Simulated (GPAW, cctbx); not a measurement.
# KCrI3: deformation density and structure factors from DFT

Question: by how much does bonding change the X-ray structure factors of KCrI3, how firmly does DFT give the change, and what does a routine refinement make of it?

The start was made by putting kin elements into a known structure type; the compound need not exist, or be stable, in this form. All numbers below are calculated.

## 1. Find the equilibrium geometry

The density hangs on the geometry, so cell and atoms are relaxed first, with the symmetry held. The cutoff is set higher than for the density because stress converges slowly with plane waves.

Settings: GPAW 26.7.0, PBE, 570 eV, 3×3×3 k-points, Fermi–Dirac width 0.05 eV, spin-polarised, BFGS to 0.03 eV/Å.

```text
cell
1.0
     5.647000000    0.000000000    0.000000000
     0.000000000    5.647000000    0.000000000
     0.000000000    0.000000000    5.647000000
I Cr K
3 1 1
Direct
0.000000000 0.500000000 0.000000000
0.000000000 0.000000000 0.500000000
0.500000000 0.000000000 0.000000000
0.000000000 0.000000000 0.000000000
0.500000000 0.500000000 0.500000000
```

```console
$ OMP_NUM_THREADS=1 mpirun -n 4 gpaw python run.py > gpaw.log
```

```text
BFGS:    0      -18.894186        0.191531
BFGS:    1      -18.895733        0.181799
BFGS:    2      -18.911673        0.007019
cell  5.7081 5.7081 5.7081  90.00 90.00 90.00
volume 185.988 A^3, largest force 0.000 eV/A, largest stress 0.03 GPa
```

After 2 steps the volume has changed by +3.3 % and the energy by -0.017 eV; the largest stress left is 0.03 GPa. It took 23 s on 4 cores of Intel(R) Xeon(R) Platinum 8488C (Sapphire Rapids) (shared host), peak memory 1.2 GiB.

Relaxed structure: Pm-3m (no. 221), a = 5.7081 Å, b = 5.7081 Å, c = 5.7081 Å, α = 90.00°, β = 90.00°, γ = 90.00°.

| atom | mult. | x | y | z |
| --- | --- | --- | --- | --- |
| I1 | 3 | 0 | 1/2 | 0 |
| Cr1 | 1 | 0 | 0 | 0 |
| K1 | 1 | 1/2 | 1/2 | 1/2 |

## 2. Density and charge transfer

X-rays see the whole electron density, so the PAW density is rebuilt with its core regions. Subtracting spherical free atoms from the same code cancels the cores and leaves the deformation density Δρ, the part due to bonding.

Settings: PBE, 450 eV, 4×4×4 k-points, Fermi–Dirac width 0.05 eV, spin-polarised; primitive cell of 5 atoms.

```console
$ OMP_NUM_THREADS=1 mpirun -n 4 gpaw python run.py > gpaw.log
```

```text
|iter:   1|       0s |  -19.402857 | -0.33 |       |  +2.9896|
|iter:   2|       0s |  -18.591524 | -1.66 | -0.91 |  +3.0300|
|iter:   3|       1s |  -18.549214 | -2.35 | -1.02 |  +3.2797|
...
|iter:  10|       6s |  -18.752701c| -6.23 | -3.65 |  +3.9998|
|iter:  11|       7s |  -18.752701c| -7.05 | -4.27c|  +3.9999|
|iter:  12|       8s |  -18.752701c| -7.78c| -4.80c|  +4.0000|
```

```text
grid (56, 56, 56)  electrons 202.000  moved by bonding 0.771 e
deformation density beyond 0.5 A of the nuclei: max 0.145, min -0.388 e/A^3
atom        x       y       z   Voronoi charge  moment
I 1    0.0000  0.5000  0.0000     -0.156      -0.02
I 2    0.0000  0.0000  0.5000     -0.156      -0.02
I 3    0.5000  0.0000  0.0000     -0.156      -0.02
Cr4    0.0000  0.0000  0.0000      0.202       3.49
K 5    0.5000  0.5000  0.5000      0.267       0.00
mean inner potential of superposed free atoms 12.417 V
total magnetic moment 4.000 muB
```

Deformation density in a plane through the shortest contact of the I atom at the origin, in 0.01 e/Å³ (clipped at ±99); x from -1.6 to 4.5 Å, y from 2.4 down to -2.4 Å:

```text
  1   0   0   0   0   0   0   0   1   1  -2  -1  -2   0   1   0
  0   0   0   0   0   0   0   0   0   1   0  -1   0   1   0   0
  0   0   0   0   1   0   0   0   0   1   3   4   3   1   0   0
  0   0   1   1   2   1   1   0   0   0   1   1   1   0   0   0
  1   1   0   1   2   1   0   1   0  -1  -4 -10  -4  -2   0   1
  2   3  -1  -1   .  -2  -1   3   1  -4   0   .   0  -4   1   3
  2   3  -2   .   .   .  -2   4   2  -9   .   .   . -11   1   4
  2   3  -1  -1   .  -2  -1   3   1  -4   0   .   0  -4   1   3
  1   1   0   1   2   1   0   1   0  -1  -4 -10  -4  -2   0   1
  0   0   1   1   2   1   1   0   0   0   1   1   1   0   0   0
  0   0   0   0   1   0   0   0   0   1   3   4   3   1   0   0
  0   0   0   0   0   0   0   0   0   1   0  -1   0   1   0   0
  1   0   0   0   0   0   0   0   1   1  -2  -1  -2   0   1   0
```

Atoms in or within 0.15 Å of the plane: I (0.0, 0.0), Cr (2.9, 0.0) Å. Dots mark points within about 0.45 Å of a nucleus; large values next to them are atomic features.

I gains most (-0.16 e) and K loses most (+0.27 e), as electronegativity suggests. Such charges fall far short of formal ones, since overlapping free atoms already put density on their neighbours. Along the shortest contact from the I atom at the map's origin, I–Cr at 2.85 Å, Δρ is +0.04 e/Å³ at the midpoint: little piles up between the atoms. Point values carry grid noise of about 0.01 e/Å³. The cell's moment is 4.00 μB; the largest inside an atomic sphere is 3.49 μB. The run needed 12 iterations, 14 s.

## 3. Structure factors

The Fourier components of Δρ, added to those of the free atoms, give the static X-ray structure factors; the Mott–Bethe relation turns them into the Fourier components V of the potential that fast electrons feel.

```text
static structure factors of the conventional cell: F in electrons, V (Mott-Bethe) in volts
   h  k  l      d  |F| table  |F| free   |F| DFT   change   |V| free  |V| DFT  change %
   0  1  0  5.7081    55.037    54.980    55.041    0.061     2.425    2.376     -2.0
   0  1  1  4.0362    10.555    10.635    10.904    0.269     0.255    0.363     42.4
   1  1  1  3.2956   131.989   132.167   132.456    0.288     5.844    5.767     -1.3
   0  2  0  2.8541   165.532   165.504   165.450   -0.054     7.326    7.337      0.1
   0  2  1  2.5527    47.163    47.072    46.951   -0.122     1.755    1.775      1.1
   1  2  1  2.3303    10.371    10.503    10.500   -0.003     0.067    0.067     -0.5
   0  2  2  2.0181   147.329   147.328   147.134   -0.194     5.488    5.507      0.4
   1  2  2  1.9027    42.838    42.778    42.643   -0.135     1.358    1.370      0.9
   0  3  0  1.9027    42.838    42.778    42.623   -0.155     1.358    1.372      1.0
   0  3  1  1.8051    10.628    10.686    10.704    0.018     0.055    0.057      2.6
   1  3  1  1.7211   107.416   107.496   107.452   -0.044     3.395    3.398      0.1
   2  2  2  1.6478   135.264   135.253   135.130   -0.123     4.466    4.475      0.2
   0  3  2  1.5831    39.763    39.724    39.670   -0.054     1.129    1.132      0.3
   1  3  2  1.5256    10.831    10.822    10.845    0.024     0.047    0.048      2.9
```

The largest X-ray change is +0.29 e on 111, 0.2 % of |F|. For electrons V goes as (Z − F)/g², so a change of F counts against Z − F, which is small at low angle and wherever the atoms' terms cancel: |V| of 011 moves by +42.4 % (0.26 to 0.36 V) against +2.5 % in |F|. The last three rows still change by up to 0.12 e; the table stops while the angles are still low. The tabulated Hartree–Fock atoms differ from the free DFT atoms by up to 0.18 e, so the choice of reference atom matters too.

## 4. The functional ladder

The same geometry is run with other functionals, to see whether the bonding signal is larger than the spread between approximations. Free atoms are LDA for LDA and PBE otherwise. Any other changed setting is in the row's label.

```
   run  ΔF 111 (e)  ΔF 011 (e)  ΔF 022 (e)  q(I) (e)  moved (e)  time
   PBE      +0.288      +0.269      -0.194    -0.156      0.771  14 s
   LDA      +0.243      +0.257      -0.187    -0.145      0.713  16 s
revPBE      +0.320      +0.278      -0.197    -0.168      0.848  14 s
```

At the base's settings ΔF(111) spans +0.243 to +0.320 e, a spread of 27 % of the PBE value; over the three listed reflections the spread is at most 27 %, so the sign holds and the size hangs on the functional. Times are from shared hosts.

## 5. What a spherical-atom refinement makes of it

Routine crystallography fits spherical atoms. To see the bias, intensities are simulated from tabulated atoms plus the DFT change ΔF, so that bonding alone can misfit (8408 reflections of the full sphere, merged to the counts below, to 0.45 Å, 1.5 % proportional noise plus counting noise, assumed isotropic U as listed, Δρ smeared by the mean U) and refined with cctbx over different ranges.

| range | data | R1 | GooF | U I1 (true 0.0076) | U Cr1 (true 0.0102) | U K1 (true 0.011) | largest shift (Å) | Δρ max, min (e/Å³) |
| --- | --- | --- | --- | --- | --- | --- | --- | --- |
| all data | 259 | 0.0026 | 0.94 | 0.0076 | 0.0102 | 0.0110 | 0.0000 | 0.15, -0.18 |
| low resolution, d > 0.84 | 54 | 0.0023 | 1.09 | 0.0076 | 0.0102 | 0.0113 | 0.0000 | 0.08, -0.10 |
| high order, d < 0.75 | 188 | 0.0029 | 0.91 | 0.0076 | 0.0102 | 0.0110 | 0.0000 | 0.10, -0.14 |
| occupancies free, d > 0.7 | 85 | 0.0022 | 0.97 | 0.0076 | 0.0102 | 0.0108 | 0.0000 | 0.09, -0.12 |

With all data GooF is 0.94, so at this noise the bonding hardly shows; the top residual peak, near noise level, lies 1.22 Å from K and 3.29 Å from I. U of K1 is off by +3 % at low resolution and by +0 % from high-order data, where mostly the cores scatter (GooF 0.91). Symmetry fixes every coordinate, so the shifts are zero by construction. With I1 held at 1 and the scale free, the other occupancies refine to Cr1 1.000(0.002) and K1 0.994(0.003), within three s.u. of full.

## 6. Answer

Bonding moves 0.77 e in the primitive cell of KCrI3 and changes the structure factors of the conventional cell in the table above by at most 0.29 e (111, 0.2 %), and among reflections above 2 % of the strongest by up to 2.5 % (011). The shortest bond, I–Cr, has Δρ = +0.04 e/Å³ at its midpoint. At the base's settings ΔF(111) spans +0.243 to +0.320 e, a spread of 27 % of the PBE value; over the three listed reflections the spread is at most 27 %, so the sign holds and the size hangs on the functional. With all data GooF is 0.94, so at this noise the bonding hardly shows. Limits: static density, frozen cores, no spin–orbit coupling; a ferromagnetic start is the only order tried, and the real ground state may be antiferromagnetic or insulating.

[Outputs are excerpts: Python notices, other lines and further rows are left out; steps that failed or that the build refused (PBEsol, TPSS) are not shown.]

[Logs are printed without paths, hosts, clocks, repeated set-up lines and the standing remarks that a program may print on its own settings, such as how far it seeks lower states.]
